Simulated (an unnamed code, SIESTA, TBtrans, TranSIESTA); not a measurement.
# Green-function transport: two Li(110) faces with their outer planes 3.9 Å apart, part 3 of 4

A study of how the conductance of two Li(110) faces with their outer planes 3.9 Å apart changes with the level of theory. The current runs along the third cell vector; the first and last atoms are layers of the leads.

SIESTA 5.4.2, TranSIESTA 5.4.2, TBtrans 5.4.2 and the unnamed code; PBE, numerical atomic orbitals (DZP), PseudoDojo norm-conserving files converted to PSML; other levels are named step by step (the session's first sound run).

So far, transmission at the Fermi level: step 4 (T(E) at 0 V, case PBE, DZP) 0.484; step 5 (unnamed code, PBE, case plane waves) 0.472. Also open channels of the lead: step 4 0.861.

### Step 6. Self-consistent junction, 0 V, case basis DZ

This step: PBE, numerical atomic orbitals (DZ), PseudoDojo norm-conserving files converted to PSML; open system by non-equilibrium Green functions (TranSIESTA 5.4.2).

Changed here: basis DZ. A smaller basis is cheaper as a rule and a larger one more complete; the conductance shows what that is worth. The electrode was run again at this level first.

Input file DEV.fdf:

```
SystemLabel DEV
NumberOfAtoms 12
NumberOfSpecies 1
%block ChemicalSpeciesLabel
  1 3 Li
%endblock ChemicalSpeciesLabel
LatticeConstant 1.0 Ang
%block LatticeVectors
  3.440000 0.000000 0.000000
  1.720000 2.432447 0.000000
  0.000000 0.000000 30.656921
%endblock LatticeVectors
AtomicCoordinatesFormat Ang
%block AtomicCoordinatesAndAtomicSpecies
  0.000000 0.000000 1.216224 1
  1.720000 0.000000 3.648671 1
  0.000000 0.000000 6.081118 1
  1.720000 0.000000 8.513566 1
  0.000000 0.000000 10.946013 1
  1.720000 0.000000 13.378460 1
  0.000000 0.000000 17.278460 1
  1.720000 0.000000 19.710908 1
  0.000000 0.000000 22.143355 1
  1.720000 0.000000 24.575802 1
  0.000000 0.000000 27.008250 1
  1.720000 0.000000 29.440697 1
%endblock AtomicCoordinatesAndAtomicSpecies
XC.Functional GGA
XC.Authors PBE
PAO.BasisSize DZ
PAO.EnergyShift 0.01 Ry
PAO.SplitNorm 0.15
Mesh.Cutoff 300 Ry
ElectronicTemperature 300 K
Spin non-polarized
MaxSCFIterations 200
SCF.MustConverge true
SCF.DM.Tolerance 0.002
SCF.H.Tolerance 0.03 eV
TS.SCF.DM.Tolerance 0.0001
TS.SCF.H.Tolerance 2.205e-04 Ry
SCF.Mixer.Method Pulay
SCF.Mixer.Weight 0.05
SCF.Mixer.History 10
WriteMullikenPop 1
PAO.Polarization.NonPerturbative true
%block kgrid.MonkhorstPack
  8 0 0 0.0
  0 10 0 0.0
  0 0 2 0.0
%endblock kgrid.MonkhorstPack
%block TS.Elecs
  Left
  Right
%endblock TS.Elecs
%block TS.Elec.Left
  HS ELEC.TSHS
  DM-init bulk
  chemical-potential Left
  semi-inf-direction -A3
  electrode-position 1
  bulk true
  Eta 0.0001 eV
  Out-of-core true
  tbt.Out-of-core false
%endblock TS.Elec.Left
%block TS.Elec.Right
  HS ELEC.TSHS
  DM-init bulk
  chemical-potential Right
  semi-inf-direction +A3
  electrode-position end -1
  bulk true
  Eta 0.0001 eV
  Out-of-core true
  tbt.Out-of-core false
%endblock TS.Elec.Right
%block TS.ChemPots
  Left
  Right
%endblock TS.ChemPots
%block TS.ChemPot.Left
  mu V/2
  contour.eq
    begin
      C-Left
      T-Left
    end
%endblock TS.ChemPot.Left
%block TS.Contour.C-Left
  part circle
  from -70.0 eV + V/2 to -10 kT + V/2
  points 40
  method g-legendre
%endblock TS.Contour.C-Left
%block TS.Contour.T-Left
  part tail
  from prev to inf
  points 10
  method g-fermi
%endblock TS.Contour.T-Left
%block TS.ChemPot.Right
  mu -V/2
  contour.eq
    begin
      C-Right
      T-Right
    end
%endblock TS.ChemPot.Right
%block TS.Contour.C-Right
  part circle
  from -70.0 eV - V/2 to -10 kT - V/2
  points 40
  method g-legendre
%endblock TS.Contour.C-Right
%block TS.Contour.T-Right
  part tail
  from prev to inf
  points 10
  method g-fermi
%endblock TS.Contour.T-Right
TS.Elecs.Neglect.Principal true
TS.Contours.Eq.Pole 2.5 eV
%block TS.Contours.nEq
  neq
%endblock TS.Contours.nEq
%block TS.Contour.nEq.neq
  part line
  from -|V|/2 - 5 kT to |V|/2 + 5 kT
  delta 0.02 eV
  method mid-rule
%endblock TS.Contour.nEq.neq
Diag.ParallelOverK true
SaveElectrostaticPotential true
DM.UseSaveDM true
SolutionMethod transiesta
TS.Voltage 0 eV
TS.SCF.dQ.Converge false
TS.Contours.nEq.Eta 0.005 eV
```

The run is started by

```bash
> OMP_NUM_THREADS=1 mpirun -n 4 siesta DEV.fdf > dz.scf0.out
```

Log:

```text
[...]
initatomlists: Number of atoms, orbitals, and projectors:     12    36    96
siesta: k-grid: Number of k-points = 93
ts: Voltage                                         =    0.0000 Volts
Attempting to read DM, EDM from TSDE file... Failed...
Attempting to read DM from file... Failed...
InitMesh: MESH = 30 x 30 x 320 = 288000
[...]
iscf     Eharris(eV)        E_KS(eV)     FreeEng(eV)     dDmax    Ef(eV) dHmax(eV)
[...]
ts-scf:   12    -2472.264250    -2472.263697    -2472.263697  0.000091 -5.440859  0.007919
[...]
ts-scf:   14    -2472.251747    -2472.262215    -2472.262215  0.001197 -5.440859  0.000436
ts-q:    12.664    12.684    -0.672    12.684    -0.672  0.474E-02
ts-scf:   15    -2472.262545    -2472.262378    -2472.262378  0.000013 -5.440859  0.000124
[...]
SCF Convergence by DM+H criterion
max |DM_out - DM_in|         :     0.0000131782
max |H_out - H_in|      (eV) :     0.0001243777
     Q(TS) - Q(dev)          :     0.0047429666
SCF cycle converged after 15 iterations
Total charge                  [Q]  :     36.00474
Excess charge                [dQ]  :  4.74297E-03
siesta:         Total =   -2346.762557
siesta:         Fermi =      -5.440859
Job completed
```

The open region is not held to a fixed charge; it ends 0.0047 electron over neutrality, which is small.

### Step 7. Transmission at zero bias, case basis DZ

This step: PBE, numerical atomic orbitals (DZ), PseudoDojo norm-conserving files converted to PSML; open system by non-equilibrium Green functions (TBtrans 5.4.2).

Input file TBT.fdf:

```
TS.Voltage 0 eV
%block TBT.k
  14 0 0 0.0
  0 18 0 0.0
  0 0 1 0.0
%endblock TBT.k
%block TBT.Contour.line
  from -1.02 eV to 1.02 eV
  delta 0.04 eV
  method mid-rule
%endblock TBT.Contour.line
TBT.T.Bulk true
TBT.DOS.Gf true
TBT.T.Eig 0
TBT.Elecs.Eta 0.0001 eV
%include DEV.fdf
```

The run is started by

```bash
> OMP_NUM_THREADS=1 mpirun -n 4 tbtrans TBT.fdf > dz.tbt0.out
```

Log:

```text
[set-up: chosen lines alone; mixer, timer, moment and ruler lines and repeats of a warning are left out throughout]
                           *  WELCOME TO TBtrans  *
reinit: Reading from file TBT.fdf
reinit: System Label: DEV
tbt: Number of transport k-points = 128
tbt: Electronic temperature (reference)             =  300.0000 K
tbt: No applied bias
tbt:           >> Electrodes <<
tbt: >> Left
tbt:   Chemical shift                               =    0.000000 eV
tbt:   Electronic temperature                       =  300.000000 K
[...]
tbt:   Chemical shift                               =    0.000000 eV
tbt:   Electronic temperature                       =  300.000000 K
tbt:   Electrode self-energy imaginary Eta          =  0.1000E-03 eV
ts:              >> TBtrans contour <<
 Left principal cell is perfect!
 Right principal cell is perfect!
Region (4): [A]-device
  [ 5 -- 8 ]
  [ 1 -- 4 ]
  [ 5 -- 7 ]
  [ 9 -- 12 ]
  [ 6 -- 8 ]
Region (3): [TRI] device region
tbt: Estimated file size of DEV.TBT.nc: 0.979 MB
[...]
Currents (ensure entire Fermi function window):
Left -> Right, V [V] / I [A]:  0.00000     V /  0.00000     A
Left -> Right, V [V] / P [W]:  0.00000     V /  0.00000     W
```

One spin. Transmission against energy, zero at the Fermi level:

energy (eV), transmission and a bar from the least value:
```
   -1.000      0.251 
   -0.920      0.260 #
   -0.880      0.264 ##
   -0.800      0.274 ###
   -0.720      0.284 ####
   -0.640      0.294 #####
   -0.600      0.299 ######
   -0.520      0.308 #######
   -0.440      0.317 ########
   -0.360      0.326 #########
   -0.320      0.330 ##########
   -0.240      0.339 ###########
   -0.160      0.349 ############
   -0.120      0.354 #############
   -0.040      0.364 ##############
    0.000      0.369 ###############
    0.040      0.374 ################
    0.120      0.384 #################
    0.160      0.389 #################
    0.240      0.398 ##################
    0.320      0.407 ####################
    0.360      0.412 ####################
    0.440      0.421 #####################
    0.520      0.430 #######################
    0.600      0.439 ########################
    0.640      0.444 ########################
    0.720      0.454 ##########################
    0.800      0.466 ###########################
    0.880      0.476 ############################
    0.920      0.480 #############################
    1.000      0.490 ##############################
```

The conductance is 0.369 G0, 24 % under that of the case PBE, DZP. By hand: Mott's formula S = −(π²k²T/3e) d ln T/dE has the factor 7.33 µV/K × eV at 300 K; T(−0.05 eV) = 0.3625 and T(+0.05 eV) = 0.3756 give a slope of 0.354 per eV and S ≈ -2.60 µV/K, against -2.55 from the full integral. Per area that is a resistance of 0.00293 Ω µm², or 1.68 fΩ m² once the contact resistance of the lead's 0.8675 channels (thermal mean) is taken off.

### Step 8. Self-consistent junction, 0 V, case basis SZP

This step: PBE, numerical atomic orbitals (SZP), PseudoDojo norm-conserving files converted to PSML; open system by non-equilibrium Green functions (TranSIESTA 5.4.2).

Changed here: basis SZP. A smaller basis is cheaper as a rule and a larger one more complete; the conductance shows what that is worth. The electrode was run again at this level first.

Edit DEV.fdf of step 6 so:

```diff
@@ -29,3 +29,3 @@
 XC.Authors PBE
-PAO.BasisSize DZ
+PAO.BasisSize SZP
 PAO.EnergyShift 0.01 Ry
```

The run is started by

```bash
> OMP_NUM_THREADS=1 mpirun -n 4 siesta DEV.fdf > szp.scf0.out
```

Log:

```text
[...]
initatomlists: Number of atoms, orbitals, and projectors:     12    60    96
siesta: k-grid: Number of k-points = 93
ts: Voltage                                         =    0.0000 Volts
Attempting to read DM, EDM from TSDE file... Failed...
Attempting to read DM from file... Failed...
InitMesh: MESH = 30 x 30 x 320 = 288000
[...]
iscf     Eharris(eV)        E_KS(eV)     FreeEng(eV)     dDmax    Ef(eV) dHmax(eV)
[...]
ts-scf:    7    -2473.248254    -2473.112297    -2473.112297  0.001165 -6.032106  0.329081
[...]
ts-scf:    9    -2473.043850    -2472.978158    -2472.978158  0.000493 -6.032106  0.003138
ts-q:    11.593    11.578     0.415    11.578     0.415  0.942E-03
ts-scf:   10    -2472.977408    -2472.977786    -2472.977786  0.000003 -6.032106  0.002096
[...]
SCF Convergence by DM+H criterion
max |DM_out - DM_in|         :     0.0000034993
max |H_out - H_in|      (eV) :     0.0020961769
     Q(TS) - Q(dev)          :     0.0009417638
SCF cycle converged after 10 iterations
Total charge                  [Q]  :     36.00094
Excess charge                [dQ]  :  9.41764E-04
siesta:         Total =   -2349.543073
siesta:         Fermi =      -6.032106
Job completed
```

The open region is not held to a fixed charge; it ends 9.4e-4 electron over neutrality, which is small.

### Step 9. Transmission at zero bias, case basis SZP

This step: PBE, numerical atomic orbitals (SZP), PseudoDojo norm-conserving files converted to PSML; open system by non-equilibrium Green functions (TBtrans 5.4.2).

TBT.fdf is that of step 7.

The run is started by

```bash
> OMP_NUM_THREADS=1 mpirun -n 4 tbtrans TBT.fdf > szp.tbt0.out
```

Log:

```text
[set-up: chosen lines alone; mixer, timer, moment and ruler lines and repeats of a warning are left out throughout]
                           *  WELCOME TO TBtrans  *
reinit: Reading from file TBT.fdf
reinit: System Label: DEV
tbt: Number of transport k-points = 128
tbt: Electronic temperature (reference)             =  300.0000 K
tbt: No applied bias
tbt:           >> Electrodes <<
tbt: >> Left
tbt:   Chemical shift                               =    0.000000 eV
tbt:   Electronic temperature                       =  300.000000 K
[...]
tbt:   Chemical shift                               =    0.000000 eV
tbt:   Electronic temperature                       =  300.000000 K
tbt:   Electrode self-energy imaginary Eta          =  0.1000E-03 eV
ts:              >> TBtrans contour <<
 Left principal cell is perfect!
 Right principal cell is perfect!
Region (4): [A]-device
  [ 5 -- 8 ]
  [ 1 -- 4 ]
  [ 5 -- 7 ]
  [ 9 -- 12 ]
  [ 6 -- 8 ]
Region (2): [TRI] device region
tbt: Estimated file size of DEV.TBT.nc: 1.577 MB
[...]
Currents (ensure entire Fermi function window):
Left -> Right, V [V] / I [A]:  0.00000     V /  0.00000     A
Left -> Right, V [V] / P [W]:  0.00000     V /  0.00000     W
```

One spin. The transmission by energy, zero at the Fermi level:

```
energy (eV)  transmission
     -1.000         0.283
     -0.920         0.300
     -0.880         0.308
     -0.800         0.324
     -0.720         0.340
     -0.640         0.355
     -0.600         0.362
     -0.520         0.376
     -0.440         0.390
     -0.360         0.405
     -0.320         0.413
     -0.240         0.428
     -0.160         0.443
     -0.120         0.450
     -0.040         0.462
      0.000         0.468
      0.040         0.473
      0.120         0.481
      0.160         0.484
      0.240         0.487
      0.320         0.487
      0.360         0.487
      0.400         0.488
      0.440         0.486
      0.520         0.477
      0.600         0.479
      0.640         0.481
      0.720         0.483
      0.800         0.482
      0.880         0.471
      0.920         0.469
      1.000         0.460
```

The conductance is 0.467 G0, 3.4 % under that of the case PBE, DZP. By hand: Mott's formula S = −(π²k²T/3e) d ln T/dE has the factor 7.33 µV/K × eV at 300 K; T(−0.05 eV) = 0.4605 and T(+0.05 eV) = 0.4739 give a slope of 0.287 per eV and S ≈ -2.10 µV/K, against -2.07 from the full integral. Per area that is a resistance of 0.00231 Ω µm², or 1.06 fΩ m² once the contact resistance of the lead's 0.8630 channels (thermal mean) is taken off.

### Step 10. The junction at zero bias, case periodic cell

This step: PBE, numerical atomic orbitals (DZP), PseudoDojo norm-conserving files converted to PSML; periodic run of the junction (SIESTA 5.4.2).

Changed here: periodic cell. A periodic run needs no contour and no self-energies in its cycle; at zero bias it agrees with the open one where the leads screen well.

Edit DEV.fdf of step 8 so:

```diff
@@ -29,3 +29,3 @@
 XC.Authors PBE
-PAO.BasisSize SZP
+PAO.BasisSize DZP
 PAO.EnergyShift 0.01 Ry
@@ -37,6 +37,4 @@
 SCF.MustConverge true
-SCF.DM.Tolerance 0.002
-SCF.H.Tolerance 0.03 eV
-TS.SCF.DM.Tolerance 0.0001
-TS.SCF.H.Tolerance 2.205e-04 Ry
+SCF.DM.Tolerance 0.0001
+SCF.H.Tolerance 0.001 eV
 SCF.Mixer.Method Pulay
@@ -135,5 +133,3 @@
 DM.UseSaveDM true
-SolutionMethod transiesta
-TS.Voltage 0 eV
-TS.SCF.dQ.Converge false
-TS.Contours.nEq.Eta 0.005 eV
+SolutionMethod diagon
+TS.HS.Save true
```

The run is started by

```bash
> OMP_NUM_THREADS=1 mpirun -n 4 siesta DEV.fdf > periodic.scf0.out
```

Log:

```text
[...]
initatomlists: Number of atoms, orbitals, and projectors:     12    72    96
siesta: k-grid: Number of k-points = 93
Attempting to read DM from file... Failed...
InitMesh: MESH = 30 x 30 x 320 = 288000
[...]
iscf     Eharris(eV)        E_KS(eV)     FreeEng(eV)     dDmax    Ef(eV) dHmax(eV)
[...]
scf:   19    -2349.984993    -2349.984993    -2349.996269  0.000006 -5.873105  0.001362
   scf:   20    -2349.984991    -2349.984993    -2349.996268  0.000020 -5.873115  0.007598
   scf:   21    -2349.984993    -2349.984993    -2349.996269  0.000014 -5.873118  0.001102
   scf:   22    -2349.984993    -2349.984993    -2349.996269  0.000004 -5.873125  0.000300
[...]
SCF Convergence by DM+H criterion
max |DM_out - DM_in|         :     0.0000038467
max |H_out - H_in|      (eV) :     0.0002996250
SCF cycle converged after 22 iterations
siesta:         Total =   -2349.984993
siesta:         Fermi =      -5.873125
Job completed
```

Counted from each run's Fermi level, the end layer's on-site energies lie 0.017 eV from those of the bulk electrode, a small step on average.

### Step 11. T(E) at 0 V, case periodic cell

This step: PBE, numerical atomic orbitals (DZP), PseudoDojo norm-conserving files converted to PSML; Hamiltonian of the periodic cell between leads' self-energies (TBtrans 5.4.2).

Edit TBT.fdf of step 9 so:

```diff
@@ -1,2 +1,3 @@
 TS.Voltage 0 eV
+TBT.HS DEV.TSHS
 %block TBT.k
```

The run is started by

```bash
> OMP_NUM_THREADS=1 mpirun -n 4 tbtrans TBT.fdf > periodic.tbt0.out
```

Log:

```text
[set-up: chosen lines alone; mixer, timer, moment and ruler lines and repeats of a warning are left out throughout]
                           *  WELCOME TO TBtrans  *
reinit: Reading from file TBT.fdf
reinit: System Label: DEV
tbt: Number of transport k-points = 128
tbt: Electronic temperature (reference)             =  300.0000 K
tbt: No applied bias
tbt:           >> Electrodes <<
tbt: >> Left
tbt:   Chemical shift                               =    0.000000 eV
tbt:   Electronic temperature                       =  300.000000 K
[...]
tbt:   Chemical shift                               =    0.000000 eV
tbt:   Electronic temperature                       =  300.000000 K
tbt:   Electrode self-energy imaginary Eta          =  0.1000E-03 eV
ts:              >> TBtrans contour <<
 Left principal cell is perfect!
 Right principal cell is perfect!
Region (4): [A]-device
  [ 5 -- 8 ]
  [ 1 -- 4 ]
  [ 5 -- 7 ]
  [ 9 -- 12 ]
  [ 6 -- 8 ]
Region (2): [TRI] device region
tbt: Estimated file size of DEV.TBT.nc: 1.876 MB
[...]
Currents (ensure entire Fermi function window):
Left -> Right, V [V] / I [A]:  0.00000     V /  0.00000     A
Left -> Right, V [V] / P [W]:  0.00000     V /  0.00000     W
```

One spin. The transmission by energy, zero at the Fermi level:

energy (eV), transmission and a bar from the least value:
```
   -1.000      0.298 
   -0.920      0.315 ##
   -0.800      0.340 ######
   -0.720      0.356 ########
   -0.600      0.378 ###########
   -0.520      0.392 #############
   -0.440      0.407 ###############
   -0.320      0.431 ###################
   -0.240      0.447 #####################
   -0.160      0.462 #######################
   -0.040      0.482 ##########################
    0.000      0.488 ###########################
    0.040      0.494 ############################
    0.160      0.507 #############################
    0.240      0.511 ##############################
    0.320      0.511 ##############################
    0.440      0.510 ##############################
    0.520      0.500 ############################
    0.600      0.497 ############################
    0.720      0.500 ############################
    0.800      0.500 ############################
    0.920      0.486 ##########################
    1.000      0.473 #########################
```

The conductance is 0.488 G0, 0.85 % over that of the case PBE, DZP. Per area that is a resistance of 0.00221 Ω µm², or 0.959 fΩ m² once the contact resistance of the lead's 0.8607 channels (thermal mean) is taken off.

### Step 12. The junction at zero bias, case energy shift 0.02 Ry

This step: PBE, numerical atomic orbitals (DZP), PseudoDojo norm-conserving files converted to PSML; open system by non-equilibrium Green functions (TranSIESTA 5.4.2).

Changed here: energy shift 0.02 Ry. The energy shift sets how far the orbitals reach: a smaller one gives longer tails, which matter for tunnelling. The electrode was run again at this level first.

Edit DEV.fdf of step 10 so:

```diff
@@ -30,3 +30,3 @@
 PAO.BasisSize DZP
-PAO.EnergyShift 0.01 Ry
+PAO.EnergyShift 0.02 Ry
 PAO.SplitNorm 0.15
@@ -37,4 +37,6 @@
 SCF.MustConverge true
-SCF.DM.Tolerance 0.0001
-SCF.H.Tolerance 0.001 eV
+SCF.DM.Tolerance 0.002
+SCF.H.Tolerance 0.03 eV
+TS.SCF.DM.Tolerance 0.0001
+TS.SCF.H.Tolerance 2.205e-04 Ry
 SCF.Mixer.Method Pulay
@@ -133,3 +135,5 @@
 DM.UseSaveDM true
-SolutionMethod diagon
-TS.HS.Save true
+SolutionMethod transiesta
+TS.Voltage 0 eV
+TS.SCF.dQ.Converge false
+TS.Contours.nEq.Eta 0.005 eV
```

The run is started by

```bash
> OMP_NUM_THREADS=1 mpirun -n 4 siesta DEV.fdf > short.scf0.out
```

Log:

```text
[...]
initatomlists: Number of atoms, orbitals, and projectors:     12    72    96
siesta: k-grid: Number of k-points = 93
ts: Voltage                                         =    0.0000 Volts
Attempting to read DM, EDM from TSDE file... Failed...
Attempting to read DM from file... Failed...
InitMesh: MESH = 30 x 30 x 320 = 288000
[...]
iscf     Eharris(eV)        E_KS(eV)     FreeEng(eV)     dDmax    Ef(eV) dHmax(eV)
[...]
ts-scf:   12    -2473.657128    -2473.658104    -2473.658104  0.000032 -5.399266  0.005447
[...]
ts-scf:   14    -2473.614170    -2473.648273    -2473.648273  0.000428 -5.399266  0.002886
ts-q:    11.549    11.541     0.456    11.541     0.456  0.163E-02
ts-scf:   15    -2473.649175    -2473.648718    -2473.648718  0.000012 -5.399266  0.000570
[...]
SCF Convergence by DM+H criterion
max |DM_out - DM_in|         :     0.0000121527
max |H_out - H_in|      (eV) :     0.0005702928
     Q(TS) - Q(dev)          :     0.0016312801
SCF cycle converged after 15 iterations
Total charge                  [Q]  :     36.00163
Excess charge                [dQ]  :  1.63128E-03
siesta:         Total =   -2347.831392
siesta:         Fermi =      -5.399266
Job completed
```

The open region is not held to a fixed charge; it ends 0.0016 electron over neutrality, which is small.

(Continued in part 4 of 4.)

[Logs are printed without paths, hosts, clocks, repeated set-up lines and the standing remarks that a program may print on its own settings, such as how far it seeks lower states.]

[Hosts, paths, dates, database ids (printed as entryN), source tags and the programs' standing remarks are cut or masked in the printed files.]

[The hand estimate by Mott's formula is printed only where it lies within 25 % of the full integral.]
